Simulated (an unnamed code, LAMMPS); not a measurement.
# 47In2O3-53ZnO (mol %) with crystalline order left by the classical run (65 atoms): from LDA to hybrid functionals, part 2 of 3

Wanted: a ladder of functionals for 47In2O3-53ZnO (mol %) with crystalline order left by the classical run (65 atoms) at one geometry.

unnamed code; Kohn-Sham DFT, PBE, PAW (set soft_2), plane waves.

The cell: 18 In, 10 Zn and 37 O. The quench rate of 300 K/ps far exceeds what a furnace or splat quench reaches. The network of bonds at the start is that of the classical potential that made the cell. Sampling is at Γ alone, for a cell whose shortest periodic width is 9 Å.

So far. Step 3 (Plane-wave single point): The r.m.s. force component of 0.35 eV/Å and the pressure of 1.7 GPa set the scale for the differences below.

### Step 4. Functional HSE06

HSE06 mixes in a quarter of exact exchange at short range, which counters self-interaction, at a higher cost.

This step: Kohn-Sham DFT, HSE06, PAW (set soft_2), plane waves (unnamed code).

Contents of input.yaml:

```yaml
crystal:
  lattice:
    - [9.44147, 0.0, 0.0]
    - [0.0, 9.44147, 0.0]
    - [0.0, 0.0, 9.44147]
  atoms:
    [... the 65 atom lines of step 3 ...]
kpoints:
  mp_grid: { grid: [1, 1, 1] }
hamiltonian:
  xc: hse06
scf:
  occupations: { method: gaussian, width: 0.05 }
output:
  forces: true
  stress: true
  populations: true
  dos:
    method: { smearing: { sigma: 0.08 } }
    de: 0.1
    projected: { site_lists: { In: [In], O: [O], Zn: [Zn] } }
  eigenvalues: true
```

Run with:

```
$ dft run input.yaml --threads 4 --pin off --max-ram 8192MiB --backend cpu --events-out ev --progress --plain --runs-dir out
```

Log:

```text
Warning: output.stress: scf.convergence.dr2_threshold = 1e-7 eV (the SCF's general default) is looser than the 1.6e-9 eV advised for a printed stress (1e-10 eV for each atom of the cell: 65, of which 16 are counted). What an SCF threshold leaves in a stress goes as its square root, and in the free energy as the threshold itself, and one threshold admits the most on a small cell: [...]
Warning: output.stress: scf.exx.energy_threshold = 1e-6 eV is looser than the 1.6e-7 eV advised for a stress under a hybrid functional (1e-8 eV for each atom of the cell: 65, of which 16 are counted). Every SCF of the exchange loop can meet its threshold on dr2 while the loop round them stops early: [...]
exact exchange: scf.exx.singularity resolves to wigner_seitz, which cuts the screened interaction at the faces of the exchange supercell's Wigner-Seitz cell, so that each pair interacts once, at the shortest of its separations (the periodic images that this leaves out come, [...]
[...]
Crystal: 65 atoms, lattice volume = 841.625 Å³
Basis set: ecut = 420 eV, 16375 PW (Γ), exchange–correlation on 128×128×128 points (8 copies of the dense FFT grid, shifted against one another)
Bands: 353, of which v1, the nominal top of the filled ones, is band 288 counted from 1 (287 counted from 0)
Symmetry: 1 space group operations
[...]
k-points: 1
[...]
SCF iter   1: F=—  HF=-154940.323057 eV  |F-HF|=—  |Δ(HF+E_count)|=         —  Δρ=3.90e-3  dr2=1.24e-1  ethr=1.77e-3  ⟨swp⟩=18.0  Hψ=1822  notcnv=0
[...]
SCF iter   6: F=—  HF=-154940.349287 eV  |F-HF|=—  |Δ(HF+E_count)|=   8.49e-5  Δρ=1.17e-4  dr2=1.08e-4  ethr=4.13e-8  ⟨swp⟩=5.0  Hψ=853  notcnv=0
SCF iter   7: F=-154940.349286 eV  HF=-154940.349284 eV  |F-HF|=2.07e-6  |Δ(HF+E_count)|=   2.43e-6  Δρ=3.68e-5  dr2=6.70e-6  ethr=1.88e-8  ⟨swp⟩=4.0  Hψ=673  notcnv=0
SCF 1 stopped early in 7 iterations: F = -154940.349286 eV  dr2 = 6.70e-6
[...]
Exchange kernel: α = 0.2500, screened, ω = 0.2079 Å⁻¹, Wigner–Seitz truncation, v(0) = 876.4085 eV·Å³, q-mesh 1×1×1, nearest image of the exchange supercell L = 9.44 Å, pair-density grid 48×48×48, without the augmentation charges, whose exchange is taken in its separable form (sized by the pseudopotential files, [...]
Frozen-core exchange: fock
SCF iter   1: F=—  HF=-155003.776381 eV  |F-HF|=—  |Δ(HF+E_count)|=         —  Δρ=1.66e-2  dr2=1.48e0  ethr=1.16e-8  ⟨swp⟩=20.0  Hψ=2675  notcnv=3
[...]
SCF iter   7: F=—  HF=-155003.639961 eV  |F-HF|=—  |Δ(HF+E_count)|=   1.70e-3  Δρ=2.13e-4  dr2=4.52e-4  ethr=1.16e-8  ⟨swp⟩=5.0  Hψ=1227  notcnv=0
SCF iter   8: F=-155003.639849 eV  HF=-155003.639849 eV  |F-HF|=5.62e-7  |Δ(HF+E_count)|=   1.12e-4  Δρ=4.26e-5  dr2=3.28e-5  ethr=1.16e-8  ⟨swp⟩=4.0  Hψ=887  notcnv=0
SCF 2 stopped early in 8 iterations: F = -155003.639849 eV  dr2 = 3.28e-5
  Residual-converged pass: ⟨swp⟩=4.0  Hψ=1009  notcnv=0  max |occ|·‖R‖ = 4.9e-6 eV (tolerance 6.7e-6 eV)  dr2=3.22e-5  dr2_onsite=1.10e-6  max |Δocc| = 2.2e-153
[...]
hybrid outer 1: dexx = +3.818e-1 eV, tail = 7.83e-4 eV
[...]
Frozen-core exchange: fock
SCF iter   1: F=—  HF=-155003.626446 eV  |F-HF|=—  |Δ(HF+E_count)|=         —  Δρ=1.13e-4  dr2=9.49e-5  ethr=6.79e-7  ⟨swp⟩=14.0  Hψ=844  notcnv=0
[...]
SCF iter   6: F=—  HF=-155003.626464 eV  |F-HF|=—  |Δ(HF+E_count)|=   3.83e-8  Δρ=1.59e-6  dr2=2.62e-8  ethr=2.55e-11  ⟨swp⟩=6.0  Hψ=803  notcnv=0  defer=3
SCF iter   7: F=-155003.626464 eV  HF=-155003.626464 eV  |F-HF|=2.91e-10  |Δ(HF+E_count)|=   5.06e-9  Δρ=3.81e-7  dr2=2.22e-9  ethr=3.64e-12  ⟨swp⟩=4.0  Hψ=724  notcnv=0  defer=3
SCF 3 converged in 7 iterations: F = -155003.626464 eV  dr2 = 2.22e-9
[...]
hybrid outer 2: dexx = +1.544e-5 eV, tail = 1.11e-7 eV, Δε = 3.32e-3 eV (about 5.09e-5 eV left of the loop's levels), ΔF = 9.85e-3 eV/Å (tail 1.42e-3)
[...]
Frozen-core exchange: fock
SCF iter   1: F=—  HF=-155003.626463 eV  |F-HF|=—  |Δ(HF+E_count)|=         —  Δρ=1.35e-6  dr2=1.06e-8  ethr=9.66e-11  ⟨swp⟩=20.0  Hψ=1078  notcnv=4
[...]
SCF iter   2: F=-155003.626463 eV  HF=-155003.626463 eV  |F-HF|=9.02e-10  |Δ(HF+E_count)|=  2.91e-11  Δρ=4.55e-7  dr2=1.50e-9  ethr=3.44e-12 (applied; sched 1.55e-12)  ⟨swp⟩=4.0  Hψ=827  notcnv=0
SCF 4 converged in 2 iterations: F = -155003.626463 eV  dr2 = 1.50e-9
[...]
hybrid SCF converged: 3 outer / 17 inner (+7 warm-up), last move |dexx| = 2.80e-9 eV, tail = 3.69e-9 eV
Stability not checked: this state was not tested for a lower state beside it, because the functional holds exact exchange (a hybrid, or Hartree-Fock), whose exchange loop this test does not read (fock_operator; see scf.lower_state_search)
Free energy (F): -155003.626463 eV
Frozen-core exchange: fock
[...]
Internal energy: -155003.626463 eV  (E = F + TS)
E sigma→0 (E₀):  -155003.626463 eV
Fermi energy:    8.024665 eV
[...]
Σ components = -155003.626463   (vs F -155003.626463, Δ=0.00e0)
--- Forces (eV/Å), atoms counted from 1 ---
  atom   1  In     0.45130652     0.02237611     0.15763961
  atom   2  In     0.36216392    -0.00892622     0.66051659
  atom   3  In    -0.23938031    -0.40776143     0.08827645
  atom   4  In     0.01167636     0.47770211    -0.41215096
[...]
atom  65  O      0.07643709    -0.23634300    -0.53729790
  max |Σ_I F_I| component: 1.73e-4 eV/Å
--- Stress (GPa, compression-positive) ---
       -2.968055       0.145151       0.285021
        0.145151      -4.098253      -0.520967
        0.285021      -0.520967      -7.166627
  P = ⅓ Tr σ = -4.7443 GPa (-47.443 kbar)
--- Band table (eV) ---
[...]
--- Löwdin populations: 65 sites ---
  site symbol       q [e]
     0     In     11.8248
     1     In     11.8711
     2     In     11.8653
[...]
64      O      7.1083
  spilling = 0.005142 (of n_electrons = 576.000000)
```

It took 2.7 min on 4 threads of Intel Xeon Platinum 8488C (Sapphire Rapids), shared host; peak memory 2.8 GiB.

The program notes that the exchange threshold is loose for the stress and the SCF threshold is loose for the stress.

Forces differ from the reference by 112 meV/Å r.m.s., 32 % of their size; the pressure by -6.4 GPa and the gap by +1.5 eV. It took 2.7 min and 24 cycles; the reference's time can't be set against it, since the two runs asked for unlike analyses.

Numbers from this run:

```yaml
free_energy: -155003.6265 eV
free_energy_per_atom: -2384.6712 eV/atom
scf_cycles: 24
pressure: -4.744 GPa
r_m_s_force_component: 0.3344 eV/Å
longest_force: 1.47 eV/Å
fermi_energy: 8.025 eV
spacing_of_highest_filled_and_lowest_empty_level: 1.831 eV
spilling_of_the_projection: 0.005142
```

Length of the force by element and coordination:

| element | coordination | atoms | mean length of the force (eV/Å) | spread | least | most |
| --- | --- | --- | --- | --- | --- | --- |
| In | all | 18 | 0.655 | 0.285 | 0.198 | 1.47 |
| In | 4 | 2 | 1.17 | 0.298 | 0.875 | 1.47 |
| In | 5 | 6 | 0.695 | 0.137 | 0.562 | 0.881 |
| In | 6 | 10 | 0.527 | 0.216 | 0.198 | 0.981 |
| O | all | 37 | 0.489 | 0.212 | 0.129 | 1.02 |
| O | 3 | 5 | 0.643 | 0.268 | 0.221 | 1.02 |
| O | 4 | 29 | 0.453 | 0.193 | 0.129 | 0.853 |
| O | 5 | 3 | 0.584 | 0.116 | 0.430 | 0.709 |
| Zn | all | 10 | 0.428 | 0.162 | 0.135 | 0.687 |
| Zn | 4 | 3 | 0.524 | 0.128 | 0.362 | 0.675 |
| Zn | 5 | 6 | 0.395 | 0.169 | 0.135 | 0.687 |
| Zn | 6 | 1 | 0.339 | 0 | 0.339 | 0.339 |

Löwdin charges by element and coordination (they lack the spilled electrons, 0.046 e an atom on average):

| element | coordination | atoms | mean charge (e) | spread | least | most |
| --- | --- | --- | --- | --- | --- | --- |
| In | all | 18 | 1.21 | 0.0503 | 1.13 | 1.30 |
| In | 4 | 2 | 1.27 | 0.006 | 1.27 | 1.28 |
| In | 5 | 6 | 1.23 | 0.0521 | 1.13 | 1.30 |
| In | 6 | 10 | 1.18 | 0.031 | 1.13 | 1.25 |
| O | all | 37 | -0.919 | 0.0879 | -1.14 | -0.793 |
| O | 3 | 5 | -0.884 | 0.051 | -0.943 | -0.825 |
| O | 4 | 29 | -0.91 | 0.0816 | -1.11 | -0.793 |
| O | 5 | 3 | -1.06 | 0.0564 | -1.14 | -1.01 |
| Zn | all | 10 | 1.52 | 0.0188 | 1.49 | 1.56 |
| Zn | 4 | 3 | 1.53 | 0.0242 | 1.50 | 1.56 |
| Zn | 5 | 6 | 1.52 | 0.0169 | 1.49 | 1.54 |
| Zn | 6 | 1 | 1.53 | 0 | 1.53 | 1.53 |

States in the cell by windows of 1 eV, zero at the Fermi level; the larger projections on atomic orbitals stand beside the total:

| from (eV) | to (eV) | total | O p | Zn d | In p | In s | In d |
| --- | --- | --- | --- | --- | --- | --- | --- |
| -14 | -13 | 16.4 | 0.3 | 0.0 | 0.1 | 0.0 | 14.2 |
| -13 | -9 | 0.0 | 0.0 | 0.0 | 0.0 | 0.0 | 0.0 |
| -9 | -8 | 1.3 | 0.2 | 1.1 | 0.0 | 0.0 | 0.0 |
| -8 | -7 | 71.7 | 9.3 | 58.9 | 0.7 | 1.8 | 0.2 |
| -7 | -6 | 41.8 | 8.8 | 28.8 | 0.7 | 2.6 | 0.2 |
| -6 | -5 | 31.0 | 18.6 | 4.3 | 2.0 | 3.4 | 0.4 |
| -5 | -4 | 38.5 | 28.2 | 2.2 | 4.0 | 0.9 | 0.5 |
| -4 | -3 | 35.0 | 28.9 | 1.1 | 2.9 | 0.3 | 0.4 |
| -3 | -2 | 48.2 | 43.5 | 1.1 | 1.6 | 0.2 | 0.6 |
| -2 | -1 | 51.7 | 47.6 | 1.7 | 0.5 | 0.1 | 0.8 |
| -1 | 0 | 2.8 | 2.6 | 0.1 | 0.0 | 0.0 | 0.0 |
| 0 | 1 | 1.9 | 0.1 | 0.0 | 0.0 | 0.9 | 0.0 |
| 1 | 2 | 0.1 | 0.0 | 0.0 | 0.0 | 0.0 | 0.0 |
| 2 | 3 | 0.0 | 0.0 | 0.0 | 0.0 | 0.0 | 0.0 |
| 3 | 4 | 1.2 | 0.3 | 0.0 | 0.2 | 0.4 | 0.0 |
| 4 | 5 | 13.9 | 3.7 | 0.0 | 2.6 | 4.6 | 0.0 |

The curve was stored every 0.100 eV, coarse against its broadening of 0.08 eV, so these counts are rough.

Between -21 and -14 eV lie 238 more states.

The levels nearest the highest filled one (over half full), pooled over k-points and spins:

| level less the highest filled one (eV) | occupation |
| --- | --- |
| -0.300 | 2 |
| -0.213 | 2 |
| -0.192 | 2 |
| -0.136 | 2 |
| -0.0993 | 2 |
| 0 | 2 |
| 1.83 | 0 |
| 4.92 | 0 |
| 5.02 | 0 |
| 5.21 | 0 |
| 5.30 | 0 |
| 5.33 | 0 |

### Step 5. Functional r2SCAN (500 eV)

The meta-GGA r2SCAN uses the kinetic energy density as well as the density and its gradient. Besides, the cutoff goes from 420 to 500 eV.

This step: Kohn-Sham DFT, r2SCAN, PAW (set soft_2), plane waves (unnamed code).

Changes to input.yaml since step 4:

```diff
@@ -10,3 +10,3 @@
 hamiltonian:
-  xc: hse06
+  xc: r2scan
 scf:
```

Log:

```text
[...]
Crystal: 65 atoms, lattice volume = 841.625 Å³
Basis set: ecut = 500 eV, 21367 PW (Γ), exchange–correlation on 288×288×288 points (64 copies of the dense FFT grid, shifted against one another)
Bands: 353, of which v1, the nominal top of the filled ones, is band 288 counted from 1 (287 counted from 0)
Symmetry: 1 space group operations
[...]
k-points: 1
[...]
SCF iter   1: F=—  HF=-155312.246556 eV  |F-HF|=—  |Δ(HF+E_count)|=         —  Δρ=1.60e-2  dr2=1.50e0  dr2_τ=2.00e0  ethr=1.77e-3  ⟨swp⟩=6.0  Hψ=1505  notcnv=0  defer=18
[...]
SCF iter  10: F=—  HF=-155312.843876 eV  |F-HF|=—  |Δ(HF+E_count)|=   2.53e-7  Δρ=6.84e-6  dr2=2.89e-7  dr2_τ=4.08e-8  ethr=2.62e-10  ⟨swp⟩=2.0  Hψ=583  notcnv=0  defer=58
SCF iter  11: F=-155312.843876 eV  HF=-155312.843875 eV  |F-HF|=1.06e-8  |Δ(HF+E_count)|=   6.71e-8  Δρ=1.56e-6  dr2=2.26e-8  dr2_τ=1.52e-9  ethr=1.74e-11  ⟨swp⟩=12.0  Hψ=1819  notcnv=0
SCF 1 converged in 11 iterations: F = -155312.843876 eV  dr2 = 2.26e-8
[...]
SCF converged after 11 iterations
Free energy (F): -155312.843876 eV
[...]
Internal energy: -155312.843876 eV  (E = F + TS)
E sigma→0 (E₀):  -155312.843876 eV
Fermi energy:    8.309919 eV
[...]
Σ components = -155312.843876   (vs F -155312.843876, Δ=0.00e0)
--- Forces (eV/Å), atoms counted from 1 ---
  atom   1  In     0.41722929     0.03006578     0.07932975
  atom   2  In     0.38838371     0.04973610     0.59851333
  atom   3  In    -0.24843990    -0.35056111     0.08892371
  atom   4  In     0.03471320     0.45602187    -0.38054098
[...]
atom  65  O      0.13694551    -0.35026166    -0.51909949
  max |Σ_I F_I| component: 6.65e-5 eV/Å
--- Stress (GPa, compression-positive) ---
       -2.630142       0.193545       0.312330
        0.193544      -3.827162      -0.513456
        0.312330      -0.513457      -6.820251
  P = ⅓ Tr σ = -4.4259 GPa (-44.259 kbar)
--- Band table (eV) ---
[...]
--- Löwdin populations: 65 sites ---
  site symbol       q [e]
     0     In     11.8347
     1     In     11.8851
     2     In     11.8768
[...]
64      O      7.0928
  spilling = 0.005039 (of n_electrons = 576.000000)
```

Run time: 21 s. Hardware: 4 threads; peak memory 2.5 GiB.

Forces differ from the reference by 58 meV/Å r.m.s., 17 % of their size; the pressure by -6.1 GPa and the gap by +0.49 eV. It took 21 s and 11 cycles; the reference's time can't be set against it, since the two runs asked for unlike analyses.

### Step 6. Functional LDA

LDA has no gradient correction and tends to overbind.

This step: Kohn-Sham DFT, LDA, PAW (set soft_2), plane waves (unnamed code).

Changes to input.yaml since step 5:

```diff
@@ -10,3 +10,3 @@
 hamiltonian:
-  xc: r2scan
+  xc: lda
 scf:
```

Log:

```text
[...]
Crystal: 65 atoms, lattice volume = 841.625 Å³
Basis set: ecut = 420 eV, 16375 PW (Γ)
Bands: 353, of which v1, the nominal top of the filled ones, is band 288 counted from 1 (287 counted from 0)
Symmetry: 1 space group operations
[...]
k-points: 1
[...]
SCF iter   1: F=—  HF=-151231.777908 eV  |F-HF|=—  |Δ(HF+E_count)|=         —  Δρ=2.09e-2  dr2=3.62e0  ethr=1.77e-3  ⟨swp⟩=6.0  Hψ=1504  notcnv=0  defer=13
[...]
SCF iter  11: F=—  HF=-151231.091503 eV  |F-HF|=—  |Δ(HF+E_count)|=   2.00e-7  Δρ=1.03e-5  dr2=8.42e-7  ethr=1.96e-10  ⟨swp⟩=2.0  Hψ=575  notcnv=0  defer=58
SCF iter  12: F=-151231.091503 eV  HF=-151231.091503 eV  |F-HF|=1.92e-9  |Δ(HF+E_count)|=   1.27e-7  Δρ=1.67e-6  dr2=2.98e-8  ethr=1.74e-11  ⟨swp⟩=10.0  Hψ=1919  notcnv=0
SCF 1 converged in 12 iterations: F = -151231.091503 eV  dr2 = 2.98e-8
[...]
SCF converged after 12 iterations
Free energy (F): -151231.091503 eV
[...]
Internal energy: -151231.091061 eV  (E = F + TS)
E sigma→0 (E₀):  -151231.091282 eV
Entropy (-TS):   -0.000442 eV (-0.007 meV/atom)
Fermi energy:    7.949970 eV
[...]
Σ components = -151231.091503   (vs F -151231.091503, Δ=0.00e0)
--- Forces (eV/Å), atoms counted from 1 ---
  atom   1  In     0.40364368     0.03210295     0.11215788
  atom   2  In     0.37296479     0.05959929     0.54812326
  atom   3  In    -0.24433232    -0.34690688     0.06232422
  atom   4  In     0.04045210     0.40116786    -0.40896544
[...]
atom  65  O      0.04015894    -0.46897921    -0.68957704
  max |Σ_I F_I| component: 1.16e-4 eV/Å
--- Stress (GPa, compression-positive) ---
       -7.386418       0.053061       0.216720
        0.053061      -8.352085      -0.469047
        0.216720      -0.469047     -11.537608
  P = ⅓ Tr σ = -9.0920 GPa (-90.920 kbar)
--- Band table (eV) ---
[...]
--- Löwdin populations: 65 sites ---
  site symbol       q [e]
     0     In     11.9775
     1     In     12.0263
     2     In     12.0273
[...]
64      O      7.0163
  spilling = 0.005065 (of n_electrons = 576.000000)
```

Wall time 9.7 s (4 threads); peak memory 1.2 GiB.

Forces differ from the reference by 122 meV/Å r.m.s., 35 % of their size; the pressure by -11 GPa and the gap by -0.093 eV.

### Step 7. Functional PBE0

PBE0 mixes in a quarter of exact exchange at all ranges.

This step: Kohn-Sham DFT, PBE0, PAW (set soft_2), plane waves (unnamed code).

Changes to input.yaml since step 6:

```diff
@@ -10,3 +10,3 @@
 hamiltonian:
-  xc: lda
+  xc: pbe0
 scf:
```

Log:

```text
[...]
Crystal: 65 atoms, lattice volume = 841.625 Å³
Basis set: ecut = 420 eV, 16375 PW (Γ), exchange–correlation on 128×128×128 points (8 copies of the dense FFT grid, shifted against one another)
Bands: 353, of which v1, the nominal top of the filled ones, is band 288 counted from 1 (287 counted from 0)
Symmetry: 1 space group operations
[...]
k-points: 1
[...]
SCF iter   1: F=—  HF=-154940.318135 eV  |F-HF|=—  |Δ(HF+E_count)|=         —  Δρ=3.89e-3  dr2=1.24e-1  ethr=1.77e-3  ⟨swp⟩=18.0  Hψ=1822  notcnv=0
[...]
SCF iter   6: F=—  HF=-154940.344555 eV  |F-HF|=—  |Δ(HF+E_count)|=   8.64e-5  Δρ=1.18e-4  dr2=1.12e-4  ethr=4.07e-8  ⟨swp⟩=5.0  Hψ=854  notcnv=0
SCF iter   7: F=-154940.344554 eV  HF=-154940.344552 eV  |F-HF|=1.90e-6  |Δ(HF+E_count)|=   3.17e-6  Δρ=3.66e-5  dr2=6.66e-6  ethr=1.94e-8  ⟨swp⟩=4.0  Hψ=681  notcnv=0
SCF 1 stopped early in 7 iterations: F = -154940.344554 eV  dr2 = 6.66e-6
[...]
Frozen-core exchange: fock
SCF iter   1: F=—  HF=-154995.071456 eV  |F-HF|=—  |Δ(HF+E_count)|=         —  Δρ=1.53e-2  dr2=1.28e0  ethr=1.16e-8  ⟨swp⟩=20.0  Hψ=2670  notcnv=0
[...]
SCF iter   7: F=—  HF=-154995.116927 eV  |F-HF|=—  |Δ(HF+E_count)|=   8.69e-4  Δρ=9.80e-5  dr2=2.55e-4  ethr=1.16e-8  ⟨swp⟩=5.0  Hψ=1151  notcnv=0
SCF iter   8: F=-154995.117569 eV  HF=-154995.117631 eV  |F-HF|=6.17e-5  |Δ(HF+E_count)|=   7.04e-4  Δρ=1.24e-4  dr2=1.13e-4  ethr=1.16e-8  ⟨swp⟩=8.0  Hψ=990  notcnv=0
SCF 2 stopped early in 8 iterations: F = -154995.117569 eV  dr2 = 1.13e-4
[...]
hybrid outer 1: dexx = +5.369e-1 eV, tail = 9.57e-4 eV
Frozen-core exchange: fock
SCF iter   1: F=—  HF=-154995.104622 eV  |F-HF|=—  |Δ(HF+E_count)|=         —  Δρ=9.74e-5  dr2=4.76e-5  ethr=8.31e-7  ⟨swp⟩=13.0  Hψ=802  notcnv=0
[...]
SCF iter   6: F=—  HF=-154995.104667 eV  |F-HF|=—  |Δ(HF+E_count)|=  8.15e-10  Δρ=1.65e-6  dr2=1.60e-8  ethr=1.13e-11  ⟨swp⟩=8.0  Hψ=1065  notcnv=0  defer=7
SCF iter   7: F=-154995.104667 eV  HF=-154995.104667 eV  |F-HF|=1.16e-9  |Δ(HF+E_count)|=   4.80e-9  Δρ=6.19e-7  dr2=1.81e-9  ethr=2.66e-12  ⟨swp⟩=4.0  Hψ=725  notcnv=0  defer=10
SCF 3 converged in 7 iterations: F = -154995.104667 eV  dr2 = 1.81e-9
[...]
Frozen-core exchange: fock
SCF iter   1: F=—  HF=-154995.104665 eV  |F-HF|=—  |Δ(HF+E_count)|=         —  Δρ=1.58e-6  dr2=9.59e-9  ethr=1.42e-10  ⟨swp⟩=20.0  Hψ=1026  notcnv=4
[...]
SCF iter   2: F=-154995.104665 eV  HF=-154995.104665 eV  |F-HF|=3.06e-9  |Δ(HF+E_count)|=   7.48e-9  Δρ=8.85e-7  dr2=4.16e-9  ethr=1.53e-12  ⟨swp⟩=7.0  Hψ=1009  notcnv=0  defer=4
SCF 4 converged in 2 iterations: F = -154995.104665 eV  dr2 = 4.16e-9
[...]
Free energy (F): -154995.104665 eV
Frozen-core exchange: fock
[...]
Internal energy: -154995.104665 eV  (E = F + TS)
E sigma→0 (E₀):  -154995.104665 eV
Fermi energy:    7.986581 eV
[...]
Σ components = -154995.104665   (vs F -154995.104665, Δ=0.00e0)
--- Forces (eV/Å), atoms counted from 1 ---
  atom   1  In     0.44826976     0.02092415     0.15282613
  atom   2  In     0.36293879    -0.00628458     0.65726513
  atom   3  In    -0.23734774    -0.40613882     0.09025683
  atom   4  In     0.01209305     0.47866851    -0.40866742
[...]
atom  65  O      0.07559455    -0.24097230    -0.53915040
  max |Σ_I F_I| component: 1.54e-4 eV/Å
--- Stress (GPa, compression-positive) ---
       -3.123066       0.144250       0.285008
        0.144250      -4.256758      -0.524348
        0.285009      -0.524348      -7.324557
  P = ⅓ Tr σ = -4.9015 GPa (-49.015 kbar)
--- Band table (eV) ---
[...]
--- Löwdin populations: 65 sites ---
  site symbol       q [e]
     0     In     11.8243
     1     In     11.8709
     2     In     11.8650
[...]
64      O      7.1082
  spilling = 0.005143 (of n_electrons = 576.000000)
```

It took 2.4 min on 4 threads; peak memory 2.8 GiB.

Forces differ from the reference by 111 meV/Å r.m.s., 32 % of their size; the pressure by -6.6 GPa and the gap by +2.3 eV. It took 2.4 min and 24 cycles; the reference's time can't be set against it, since the two runs asked for unlike analyses.

(Part 2 of 3 ends here.)

[Logs are printed without paths, hosts, clocks, repeated set-up lines and the standing remarks that a program may print on its own settings, such as how far it seeks lower states.]

[Hosts, paths, dates, database ids (printed as entryN), source tags and the programs' standing remarks are cut or masked in the printed files.]
